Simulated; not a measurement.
Records of electronic-structure calculations.

### linear P chain under tension and compression

The cell holds 1 atom: 1 P. Cell: a = 7.500 Å, b = 7.500 Å, c = 2.100 Å, α = 90.0°, β = 90.0°, γ = 90.0°. Vacuum lies along a and b. The structure's axis is c.

```xyz
1
Lattice="7.5000 0.0000 0.0000 0.0000 7.5000 0.0000 0.0000 0.0000 2.1000" Properties=species:S:1:pos:R:3
P     3.7500    3.7500    0.0000
```

- method: DFT PBE, plane waves, PAW; relaxation of a chain's period (and 1 further level or step)
- program: unnamed code
- settings of one run: cutoff 420 eV, 1×1×41 k-mesh, Fermi-Dirac occupations, smearing width 0.05 eV, collinear spin, starting moments 0.3 μB
- cost: 11 runs, 5.6 min in all on 4 threads of Arm Neoverse N1, shared host (the runs of this entry)
- notes: Values taken over the cell’s volume include its vacuum. The program’s warnings: seeded moment not kept. The lead’s cell of one atom keeps the chain straight and evenly spaced; a zigzag or dimerised form may lie lower.
- relaxed cell length: 2.100 Å
- conductance at period × 0.88: 3.00 G₀
- conductance at period × 1.0: 3.00 G₀
- conductance at period × 1.13: 3.00 G₀
- conductance at period × 1.3: 3.00 G₀
- absolute moment at period × 0.88: 0 μB
- absolute moment at period × 1.0: 0 μB
- absolute moment at period × 1.3: 0 μB

No moment survives at any length. Transport is coherent and elastic here: the atoms are frozen, so scattering by vibrations plays no part.

[Logs are printed without paths, hosts, clocks, repeated set-up lines and the standing remarks that a program may print on its own settings, such as how far it seeks lower states.]

[Hosts, paths, dates, database ids (printed as entryN), source tags and the programs' standing remarks are cut or masked in the printed files.]
